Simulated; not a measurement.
# The 1T-SnS2 bilayer (AA) under a gate, part 2 of 3

How does the 1T-SnS2 bilayer (AA) take up charge from its gate?

Plane-wave DFT, PBE-D3(BJ), built-in PAW.

So far. Step 2 (Relaxing the slab): The lattice constant a goes from 3.700 to 3.667 Å.

### Step 3. Gated layer, added electrons 0

The slab is cut off from its images along the normal. A charged sheet stands for each gate, the layer takes the opposite charge, and a barrier ahead of the sheet keeps electrons from leaking to it. The uncharged case sets the zero; a dense mesh is needed because few carriers fill a small part of the zone.

The cell differs from the one that the last finished run ended in (c 44.230 → 45.378 Å).

input.yaml reads:

```yaml
crystal:
  lattice:
    - [3.6672631248, 0.0, 0.0]
    - [-1.8336315624, 3.1759430284, 0.0]
    - [0.0, 0.0, 45.3779169991]
  atoms:
    - { symbol: S, position: [0.6666666667, 0.3333333333, 0.4032798597] }
    - { symbol: Sn, position: [0.0, 0.0, 0.4359494398] }
    - { symbol: S, position: [0.3333333333, 0.6666666667, 0.4685665736] }
    - { symbol: S, position: [0.6666666667, 0.3333333333, 0.5314334264] }
    - { symbol: Sn, position: [0.0, 0.0, 0.5640505602] }
    - { symbol: S, position: [0.3333333333, 0.6666666667, 0.5967201403] }
  periodic: [true, true, false]
  symmetry: { detect: true }
kpoints:
  mp_grid: { grid: [36, 36, 1] }
  band_path:
    path: [[0, 0, 0], [0.5, 0, 0], [0.33333333, 0.33333333, 0], [0, 0, 0]]
    npoints: 16
hamiltonian:
  xc: pbe
  dispersion: d3bj
scf:
  occupations: { method: fermi_dirac, width: 0.05 }
  convergence: { dr2_threshold: 1.0e-10 }
output:
  forces: true
  eigenvalues: true
  dos: { projected: true, e_range: [-3, 3], de: 0.01 }
  write_potential: true
  write_density: true
  volumetric_format: npy
  elf: true
external_charges:
  - { charge: 0, barrier: 10, axis: 3, height: 30.078, sigma: 0.25 }
```

On the command line:

```bash
$ dft run input.yaml --threads 4 --pin off --max-ram 6144MiB --backend cpu --events-out ev --progress --plain --runs-dir out
```

Numbers of over 12 decimals in the logs are rounded to 6 here.

Output:

```text
[...]
Crystal: 6 atoms, lattice volume = 528.517 Å³
Basis set: ecut = 420 eV, 10279 PW (Γ), exchange–correlation on 50×50×640 points (8 copies of the dense FFT grid, shifted against one another)
Bands: 32, of which v1, the nominal top of the filled ones, is band 26 counted from 1 (25 counted from 0)
Symmetry: 6 space group operations
k-points: 127 of 1296 (time reversal used)
[...]
SCF iter   1: F=—  HF=-15660.548588 eV  |F-HF|=—  |Δ(HF+E_count)|=         —  Δρ=8.05e-4  dr2=1.55e-2  ethr=1.77e-3  ⟨swp⟩=19.0  Hψ=36403  notcnv=0
[...]
SCF iter  12: F=-15660.549490 eV  HF=-15660.549490 eV  |F-HF|=4.18e-11  |Δ(HF+E_count)|=   1.64e-9  Δρ=5.03e-8  dr2=4.02e-11  ethr=1.00e-12  ⟨swp⟩=10.7  Hψ=27350  notcnv=0
SCF 1 converged in 12 iterations: F = -15660.549490 eV  dr2 = 4.02e-11
[...]
NSCF: frozen V_eff on 49 k-points
[...]
SCF converged after 12 iterations
Free energy (F): -15660.549490 eV
[...]
Internal energy: -15660.549490 eV  (E = F + TS)
E sigma→0 (E₀):  -15660.549490 eV
Entropy (-TS):   -0.000000 eV (-0.000 meV/atom)
Fermi energy:    -5.901323 eV
[...]
--- Forces (eV/Å), atoms and charges each counted from 1 ---
  atom   1  S      0.00000000     0.00000000    -0.00105750
  atom   2  Sn     0.00000000     0.00000000    -0.00031913
  atom   3  S      0.00000000     0.00000000     0.00027314
  atom   4  S      0.00000000     0.00000000    -0.00010829
  atom   5  Sn    -0.00000000    -0.00000000    -0.00349043
  atom   6  S      0.00000000     0.00000000    -0.01611759
  external charge   1     0.00000000     0.00000000     0.02082026
  max |Σ_I F_I| component, the external charges' with the atoms': 4.67e-7 eV/Å
--- Band table (eV; the first three rows and the last of 127) ---
  k-point 0: bands = [... 22 lower, -6.8959, -6.8959, -6.8204, -6.8204, -4.5171, -3.8683, -2.9234, -2.8875, ... 2 higher]
  k-point 1: bands = [... 22 lower, -6.9278, -6.8835, -6.8507, -6.8066, -4.4645, -3.8482, -2.8722, -2.8344, ... 2 higher]
  k-point 2: bands = [... 22 lower, -6.9913, -6.9270, -6.8578, -6.7763, -4.3257, -3.7991, -2.7303, -2.6888, ... 2 higher]
  k-point 126: bands = [... 22 lower, -7.7062, -7.7061, -7.1209, -7.1207, -4.3876, -3.8298, -0.9543, -0.9538, ... 2 higher]
```

It took 1.8 min on 4 threads of Arm Neoverse V1, shared host; peak memory 1.9 GiB.

Numbers from this step:

```yaml
gap_along_the_path: 1.517 eV
smallest_direct_gap_along_the_path: 1.734 eV
gap_the_smaller_of_path_and_mesh: 1.517 eV
potential_beyond_the_upper_barrier_and_gate_less_the_barrier_from_the_fermi_level: 5.872 eV
```

Running mean over a fixed 2.7 Å (it still follows the layers) of the planar mean; beyond a gate it holds the 10 eV model barrier. Table of electron's electrostatic potential energy less the Fermi level by z:

```csv
z (Å),electron's electrostatic potential energy less the Fermi level (eV)
4,5.93
5,5.93
6,5.93
7,5.93
8,5.93
9,5.93
10,5.93
11,5.93
12,5.93
13,5.93
14,5.93
15,5.92
16,5.69
17,2.98
18,-1.12
19,-3.74
20,-4.29
21,-2.76
22,0.145
23,0.872
24,-1.81
25,-4.04
26,-4.20
27,-2.26
28,1.36
29,6.17
30,10.6
31,14.3
32,15.9
33,15.9
34,15.9
35,15.9
36,15.9
37,15.9
38,15.9
39,15.9
40,15.9
41,15.9
```

The density of states has structure finer than the step of the table below, so its rows give means over 0.2 eV, whole bins alone (the curve runs from -3 to 2.7 eV). Peaks (eV: height): -2.67: 10.8, -1.59: 14.2, -1.23: 12.2, -1.12: 18.2, -0.95: 8.99, -0.86: 11.0, 2.19: 12.7.

Table of density of states by energy, zero at the Fermi level of the run, which the smearing sets inside the gap; means over each step:

energy (eV), density of states (states/eV a cell) and a bar:
```
     -2.8        4.0 ##########
     -2.6        4.4 ###########
     -2.4        2.7 ######
     -2.2        3.0 #######
     -2.0        4.1 ##########
     -1.8        4.1 ##########
     -1.6        8.6 #####################
     -1.4        4.8 ############
     -1.2       12.4 ##############################
     -1.0        8.7 #####################
     -0.8        3.2 ########
     -0.6        0.0 
     -0.4        0.0 
     -0.2        0.0 
      0.0        0.0 
      0.2        0.0 
      0.4        0.0 
      0.6        0.0 
      0.8        0.8 ##
      1.0        1.6 ####
      1.2        1.8 ####
      1.4        2.4 ######
      1.6        3.8 #########
      1.8        3.1 ########
      2.0        4.2 ##########
      2.2        2.4 ######
      2.4        0.0
```

Projected DOS per atom over height of the atomic layer and energy from the Fermi level. Layers: S Sn S S Sn S from below.

Values in states/eV, 22 rows by 6 columns, each cell a mean:
```
0.00 0.00 0.00 0.00 0.00 0.00
0.07 0.11 0.08 0.08 0.11 0.07
0.59 0.81 0.61 0.60 0.81 0.59
0.46 0.61 0.45 0.45 0.61 0.46
0.52 0.66 0.51 0.51 0.66 0.52
0.28 0.37 0.27 0.27 0.37 0.28
0.22 0.29 0.22 0.22 0.29 0.22
0.08 0.10 0.07 0.07 0.10 0.08
0.00 0.00 0.00 0.00 0.00 0.00
0.00 0.00 0.00 0.00 0.00 0.00
0.00 0.00 0.00 0.00 0.00 0.00
0.00 0.00 0.00 0.00 0.00 0.00
0.00 0.00 0.00 0.00 0.00 0.00
0.78 0.01 0.85 0.85 0.01 0.77
2.40 0.07 2.59 2.59 0.07 2.40
1.76 0.11 1.95 1.95 0.11 1.76
2.05 0.17 1.56 1.57 0.17 2.06
1.09 0.15 0.82 0.82 0.15 1.09
0.86 0.16 0.74 0.74 0.16 0.86
0.55 0.20 0.53 0.53 0.20 0.55
0.96 0.38 0.82 0.82 0.38 0.96
0.80 0.42 0.79 0.79 0.42 0.80
```
Columns: height of the atomic layer (Å) from 18.3 to 27.1 (not evenly spaced); rows upwards: energy from the Fermi level (eV) from -2.98 to 2.67.

Electronic bands along the path, in eV, zero at the Fermi level of the run, which the smearing sets inside the gap:

```csv
point,band 23,band 24,band 25,band 26,band 27,band 28,band 29,band 30
Γ,-0.99,-0.99,-0.92,-0.92,1.38,2.03,2.98,3.01
halfway,-1.70,-1.02,-1.02,-0.86,1.57,1.90,4.01,4.26
M,-1.52,-1.32,-1.23,-1.03,0.71,0.86,3.85,3.97
halfway,-1.77,-1.61,-1.35,-1.12,1.42,1.55,4.72,4.94
K,-1.80,-1.80,-1.22,-1.22,1.51,2.07,4.95,4.95
halfway,-1.78,-1.62,-1.28,-0.86,2.01,2.03,4.67,4.80
Γ,-0.99,-0.99,-0.92,-0.92,1.38,2.03,2.98,3.01
```

Valence density in the ca plane at fractional y = 0.000, with atoms of Sn within 0.2 Å of it. It is the smooth field of the valence electrons, not physical close to the nuclei.

Values in units of 1e0 e/Å³, 6 rows by 16 columns, each cell a mean:
```
0.0 0.0 0.0 0.0 0.0 0.0 0.0 0.2 4.4 2.7 0.1 0.0 0.0 0.3 5.5 1.5
0.0 0.0 0.0 0.0 0.0 0.0 0.1 0.2 0.5 0.4 0.2 0.0 0.1 0.2 0.5 0.3
0.0 0.0 0.0 0.0 0.0 0.0 0.1 0.3 0.2 0.2 0.3 0.1 0.2 0.3 0.2 0.3
0.0 0.0 0.0 0.0 0.0 0.0 0.1 0.3 0.2 0.2 0.3 0.1 0.1 0.3 0.2 0.3
0.0 0.0 0.0 0.0 0.0 0.0 0.0 0.2 1.0 0.7 0.1 0.0 0.1 0.2 1.2 0.5
0.0 0.0 0.0 0.0 0.0 0.0 0.0 0.2 6.6 4.0 0.1 0.0 0.0 0.3 8.3 2.1
```
Columns run along c (16.0 Å, from fractional 0.24 to 0.60 of the cell), rows up along a (3.7 Å). Atoms in or near the plane, at fractional coordinates: Sn at (0.44, 0.00), Sn at (0.56, 0.00).

ELF in the ca plane at fractional y = 0.000, with atoms of Sn within 0.2 Å of it. It is the smooth field of the valence electrons, not physical close to the nuclei.

Values, 6 rows by 16 columns, each cell a mean:
```
0.00 0.00 0.00 0.00 0.00 0.00 0.04 0.19 0.14 0.18 0.15 0.02 0.05 0.22 0.10 0.21
0.00 0.00 0.00 0.00 0.00 0.05 0.31 0.49 0.28 0.32 0.48 0.12 0.28 0.47 0.25 0.37
0.00 0.00 0.00 0.00 0.01 0.16 0.63 0.71 0.30 0.41 0.72 0.25 0.52 0.67 0.23 0.51
0.00 0.00 0.00 0.00 0.01 0.13 0.57 0.68 0.30 0.40 0.69 0.22 0.47 0.64 0.25 0.49
0.00 0.00 0.00 0.00 0.00 0.03 0.19 0.36 0.24 0.27 0.34 0.07 0.18 0.36 0.23 0.30
0.00 0.00 0.00 0.00 0.00 0.00 0.02 0.16 0.10 0.15 0.12 0.01 0.03 0.20 0.05 0.19
```
Columns run along c (16.0 Å, from fractional 0.24 to 0.60 of the cell), rows up along a (3.7 Å). Atoms in or near the plane, at fractional coordinates: Sn at (0.44, 0.00), Sn at (0.56, 0.00).

Electrostatic potential energy in the ca plane at fractional y = 0.000, with atoms of Sn within 0.2 Å of it. With pseudopotentials it is smooth inside the atoms' cores, unlike the true potential.

Values in eV, 6 rows by 16 columns, each cell a mean:
```
  0   0   0   0   0   0  -1  -7 -13 -15  -4  -1  -1 -11  -9 -16
  0   0   0   0   0   0  -1  -5 -15 -13  -4  -1  -2  -6 -17 -10
  0   0   0   0   0   0  -2  -7  -5  -5  -6  -2  -3  -6  -5  -5
  0   0   0   0   0   0  -2  -6  -6  -6  -5  -1  -3  -6  -7  -6
  0   0   0   0   0   0  -1  -5 -18 -16  -4  -1  -2  -7 -19 -14
  0   0   0   0   0   0  -1  -8  -9 -13  -5  -1  -1 -13  -4 -15
```
Columns run along c (16.0 Å, from fractional 0.24 to 0.60 of the cell; values clipped at the 3rd and 97th percentile), rows up along a (3.7 Å). Atoms in or near the plane, at fractional coordinates: Sn at (0.44, 0.00), Sn at (0.56, 0.00).

The gap, the smaller of path and mesh, is 1.517 eV.

### Step 4. Gated layer, added electrons 0.5×10¹³ per cm²

input.yaml, the sections that differ from step 3:

```yaml
total_charge: -0.005824
kpoints:
  mp_grid: { grid: [36, 36, 1] }
output:
  forces: true
  eigenvalues: true
  write_potential: true
  write_density: true
  volumetric_format: npy
external_charges:
  - { charge: 0, barrier: 10, axis: 3, height: 30.078, sigma: 0.25 }
  - { charge: 0.005824, axis: 3, height: 31.578, sigma: 0.42 }
# crystal, hamiltonian, scf: as in step 3
```

Output:

```text
[...]
Crystal: 6 atoms, lattice volume = 528.517 Å³
Basis set: ecut = 420 eV, 10279 PW (Γ), exchange–correlation on 50×50×640 points (8 copies of the dense FFT grid, shifted against one another)
Bands: 33, of which v1, the nominal top of the filled ones, is band 26 counted from 1 (25 counted from 0)
Symmetry: 6 space group operations
k-points: 127 of 1296 (time reversal used)
[...]
SCF iter   1: F=—  HF=-15661.587558 eV  |F-HF|=—  |Δ(HF+E_count)|=         —  Δρ=2.14e-2  dr2=3.53e0  ethr=3.10e-3  ⟨swp⟩=17.7  Hψ=36219  notcnv=0  defer=39
[...]
SCF iter  15: F=-15660.579461 eV  HF=-15660.579461 eV  |F-HF|=2.18e-11  |Δ(HF+E_count)|=  2.96e-10  Δρ=5.61e-8  dr2=1.78e-11  ethr=1.00e-12  ⟨swp⟩=24.5  Hψ=40665  notcnv=0
SCF 1 converged in 15 iterations: F = -15660.579461 eV  dr2 = 1.78e-11
[...]
SCF converged after 15 iterations
Free energy (F): -15660.579461 eV
[...]
Internal energy: -15660.578283 eV  (E = F + TS)
E sigma→0 (E₀):  -15660.578872 eV
Entropy (-TS):   -0.001178 eV (-0.196 meV/atom)
Fermi energy:    -5.124018 eV
[...]
--- Forces (eV/Å), atoms and charges each counted from 1 ---
  atom   1  S      0.00000000     0.00000000    -0.00070298
  atom   2  Sn    -0.00000000     0.00000000    -0.00540340
  atom   3  S      0.00000000     0.00000000     0.00469950
  atom   4  S      0.00000000     0.00000000     0.00709477
  atom   5  Sn     0.00000000     0.00000000    -0.02521025
  atom   6  S      0.00000000     0.00000000    -0.00183124
  external charge   1     0.00000000     0.00000000     0.02161745
  external charge   2     0.00000000     0.00000000    -0.00026326
  max |Σ_I F_I| component, the external charges' with the atoms': 5.90e-7 eV/Å
--- Band table (eV; the first three rows and the last of 127) ---
  k-point 0: bands = [... 22 lower, -6.7381, -6.7381, -6.6546, -6.6546, -4.3577, -3.7077, -2.7680, -2.7190, ... 3 higher]
  k-point 1: bands = [... 22 lower, -6.7699, -6.7257, -6.6851, -6.6409, -4.3051, -3.6875, -2.7165, -2.6661, ... 3 higher]
  k-point 2: bands = [... 22 lower, -6.8308, -6.7631, -6.6997, -6.6107, -4.1661, -3.6381, -2.5743, -2.5209, ... 3 higher]
  k-point 126: bands = [... 22 lower, -7.5478, -7.5455, -6.9637, -6.9565, -4.2272, -3.6686, -0.7990, -0.7906, ... 3 higher]
```

Wall time 1.8 min (4 threads); peak memory 1.9 GiB; 7.2 min of CPU time.

This step gave:

| Property | Result |
| --- | --- |
| energy at zero smearing | -15660.5789 eV |
| potential beyond the upper barrier and gate, less the barrier, from the Fermi level | 4.915 eV |

Against the uncharged case this takes +0.96 V.

### Step 5. Gated layer, added electrons -0.5×10¹³ per cm²

input.yaml, as its differences from that of step 4:

```diff
@@ -14,3 +14,3 @@
   symmetry: { detect: true }
-total_charge: -0.005824
+total_charge: 0.005824
 kpoints:
@@ -31,2 +31,2 @@
   - { charge: 0, barrier: 10, axis: 3, height: 30.078, sigma: 0.25 }
-  - { charge: 0.005824, axis: 3, height: 31.578, sigma: 0.42 }
+  - { charge: -0.005824, axis: 3, height: 31.578, sigma: 0.42 }
```

Output:

```text
[...]
Crystal: 6 atoms, lattice volume = 528.517 Å³
Basis set: ecut = 420 eV, 10279 PW (Γ), exchange–correlation on 50×50×640 points (8 copies of the dense FFT grid, shifted against one another)
Bands: 32, of which v1, the nominal top of the filled ones, is band 26 counted from 1 (25 counted from 0)
Symmetry: 6 space group operations
k-points: 127 of 1296 (time reversal used)
[...]
--- Band table (eV; the first three rows and the last of 127) ---
  k-point 0: bands = [... 22 lower, -7.0618, -7.0618, -6.9802, -6.9802, -4.6783, -4.0291, -3.0926, -3.0436, ... 2 higher]
  k-point 1: bands = [... 22 lower, -7.0938, -7.0494, -7.0105, -6.9664, -4.6259, -4.0090, -3.0411, -2.9907, ... 2 higher]
  k-point 2: bands = [... 22 lower, -7.1543, -7.0873, -7.0236, -6.9362, -4.4875, -3.9599, -2.8988, -2.8454, ... 2 higher]
  k-point 126: bands = [... 22 lower, -7.8689, -7.8671, -7.2855, -7.2781, -4.5500, -3.9908, -1.1186, -1.1113, ... 2 higher]
[key lines of the parts left out:]
SCF converged after 15 iterations
Free energy (F): -15660.511066 eV
Fermi energy:    -6.677492 eV
```

Run time: 1.8 min. Hardware: 4 threads; peak memory 1.9 GiB.

Against the uncharged case this takes -0.96 V.

### Step 6. Gated layer, added electrons 2×10¹³ per cm²

input.yaml, as its differences from that of step 5:

```diff
@@ -14,3 +14,3 @@
   symmetry: { detect: true }
-total_charge: 0.005824
+total_charge: -0.023294
 kpoints:
@@ -31,2 +31,2 @@
   - { charge: 0, barrier: 10, axis: 3, height: 30.078, sigma: 0.25 }
-  - { charge: -0.005824, axis: 3, height: 31.578, sigma: 0.42 }
+  - { charge: 0.023294, axis: 3, height: 31.578, sigma: 0.42 }
```

Output:

```text
[...]
Crystal: 6 atoms, lattice volume = 528.517 Å³
Basis set: ecut = 420 eV, 10279 PW (Γ), exchange–correlation on 50×50×640 points (8 copies of the dense FFT grid, shifted against one another)
Bands: 33, of which v1, the nominal top of the filled ones, is band 26 counted from 1 (25 counted from 0)
Symmetry: 6 space group operations
k-points: 127 of 1296 (time reversal used)
[...]
--- Band table (eV; the first three rows and the last of 127) ---
  k-point 0: bands = [... 22 lower, -6.2733, -6.2733, -6.1520, -6.1520, -3.8840, -3.2258, -2.3085, -2.2106, ... 3 higher]
  k-point 1: bands = [... 22 lower, -6.3045, -6.2608, -6.1829, -6.1384, -3.8313, -3.2053, -2.2567, -2.1580, ... 3 higher]
  k-point 2: bands = [... 22 lower, -6.3524, -6.2667, -6.2344, -6.1089, -3.6922, -3.1549, -2.1141, -2.0133, ... 3 higher]
  k-point 126: bands = [... 22 lower, -7.0778, -7.0671, -6.4884, -6.4669, -3.7501, -3.1850, -0.3345, -0.3084, ... 3 higher]
[key lines of the parts left out:]
SCF converged after 13 iterations
Free energy (F): -15660.656762 eV
Fermi energy:    -4.572755 eV
```

Run time: 99 s. Hardware: 4 threads; peak memory 1.9 GiB; 6.6 min of CPU time.

Against the uncharged case this takes +2.02 V.

### Step 7. Gated layer, added electrons -2×10¹³ per cm²

input.yaml, as its differences from that of step 6:

```diff
@@ -14,3 +14,3 @@
   symmetry: { detect: true }
-total_charge: -0.023294
+total_charge: 0.023294
 kpoints:
@@ -31,2 +31,2 @@
   - { charge: 0, barrier: 10, axis: 3, height: 30.078, sigma: 0.25 }
-  - { charge: 0.023294, axis: 3, height: 31.578, sigma: 0.42 }
+  - { charge: -0.023294, axis: 3, height: 31.578, sigma: 0.42 }
```

Output:

```text
[...]
Crystal: 6 atoms, lattice volume = 528.517 Å³
Basis set: ecut = 420 eV, 10279 PW (Γ), exchange–correlation on 50×50×640 points (8 copies of the dense FFT grid, shifted against one another)
Bands: 32, of which v1, the nominal top of the filled ones, is band 26 counted from 1 (25 counted from 0)
Symmetry: 6 space group operations
k-points: 127 of 1296 (time reversal used)
[...]
--- Band table (eV; the first three rows and the last of 127) ---
  k-point 0: bands = [... 22 lower, -7.5713, -7.5713, -7.4500, -7.4500, -5.1659, -4.5112, -3.6095, -3.5054, ... 2 higher]
  k-point 1: bands = [... 22 lower, -7.6028, -7.5590, -7.4808, -7.4366, -5.1140, -4.4912, -3.5577, -3.4528, ... 2 higher]
  k-point 2: bands = [... 22 lower, -7.6432, -7.5623, -7.5328, -7.4073, -4.9769, -4.4419, -3.4148, -3.3082, ... 2 higher]
  k-point 126: bands = [... 22 lower, -8.3610, -8.3542, -7.7769, -7.7508, -5.0413, -4.4729, -1.6135, -1.5898, ... 2 higher]
[key lines of the parts left out:]
SCF converged after 12 iterations
Free energy (F): -15660.383149 eV
Fermi energy:    -7.228477 eV
```

Wall time 1.7 min (4 threads); peak memory 1.9 GiB.

Against the uncharged case this takes -2.03 V.

### Step 8. Gated layer, added electrons 6×10¹³ per cm²

input.yaml, the sections that differ from step 7:

```yaml
total_charge: -0.069882
kpoints:
  mp_grid: { grid: [36, 36, 1] }
  band_path:
    path: [[0, 0, 0], [0.5, 0, 0], [0.33333333, 0.33333333, 0], [0, 0, 0]]
    npoints: 16
output:
  forces: true
  eigenvalues: true
  dos: { projected: true, e_range: [-3, 3], de: 0.01 }
  write_potential: true
  write_density: true
  volumetric_format: npy
  elf: true
external_charges:
  - { charge: 0, barrier: 10, axis: 3, height: 30.078, sigma: 0.25 }
  - { charge: 0.069882, axis: 3, height: 31.578, sigma: 0.42 }
# crystal, hamiltonian, scf: as in step 7
```

Output:

```text
[...]
Crystal: 6 atoms, lattice volume = 528.517 Å³
Basis set: ecut = 420 eV, 10279 PW (Γ), exchange–correlation on 50×50×640 points (8 copies of the dense FFT grid, shifted against one another)
Bands: 33, of which v1, the nominal top of the filled ones, is band 26 counted from 1 (25 counted from 0)
Symmetry: 6 space group operations
k-points: 127 of 1296 (time reversal used)
[...]
--- Band table (eV; the first three rows and the last of 127) ---
  k-point 0: bands = [... 22 lower, -5.0302, -5.0302, -4.8432, -4.8432, -2.6428, -1.9559, -1.0708, -0.8991, ... 3 higher]
  k-point 1: bands = [... 22 lower, -5.0609, -5.0185, -4.8747, -4.8298, -2.5899, -1.9343, -1.0192, -0.8466, ... 3 higher]
  k-point 2: bands = [... 22 lower, -5.0881, -4.9930, -4.9653, -4.8009, -2.4505, -1.8806, -0.8768, -0.7021, ... 3 higher]
  k-point 126: bands = [... 22 lower, -5.8464, -5.8074, -5.2262, -5.1822, -2.4970, -1.9101, 0.8853, 0.9499, ... 3 higher]
[key lines of the parts left out:]
SCF converged after 14 iterations
Free energy (F): -15660.781914 eV
Fermi energy:    -3.244404 eV
```

Elapsed: 1.9 min, on 4 threads; peak memory 1.9 GiB; 7.7 min of CPU time.

Running mean over a fixed 2.7 Å (it still follows the layers) of the planar mean; beyond a gate it holds the 10 eV model barrier. Table of electron's electrostatic potential energy less the Fermi level by z:

```csv
z (Å),electron's electrostatic potential energy less the Fermi level (eV)
4,5.29
5,5.29
6,5.29
7,5.29
8,5.29
9,5.29
10,5.29
11,5.29
12,5.29
13,5.29
14,5.29
15,5.27
16,5.05
17,2.33
18,-1.76
19,-4.39
20,-4.94
21,-3.42
22,-0.541
23,0.150
24,-2.57
25,-4.83
26,-5.02
27,-3.19
28,0.0870
29,4.19
30,7.59
31,10.4
32,11.4
33,11.2
34,11.2
35,11.2
36,11.2
37,11.2
38,11.2
39,11.2
40,11.2
41,11.2
```

Against the uncharged case this takes +4.67 V.

(Continued in part 3 of 3.)

[Logs are printed without paths, hosts, clocks, repeated set-up lines and the standing remarks that a program may print on its own settings, such as how far it seeks lower states.]

[Hosts, paths, dates, database ids (printed as entryN), source tags and the programs' standing remarks are cut or masked in the printed files.]

[Maps of the electrostatic potential energy from the program leave out the sawtooth potential of an applied field or a dipole correction, so their vacuum need not be flat; planar profiles and work functions include it.]
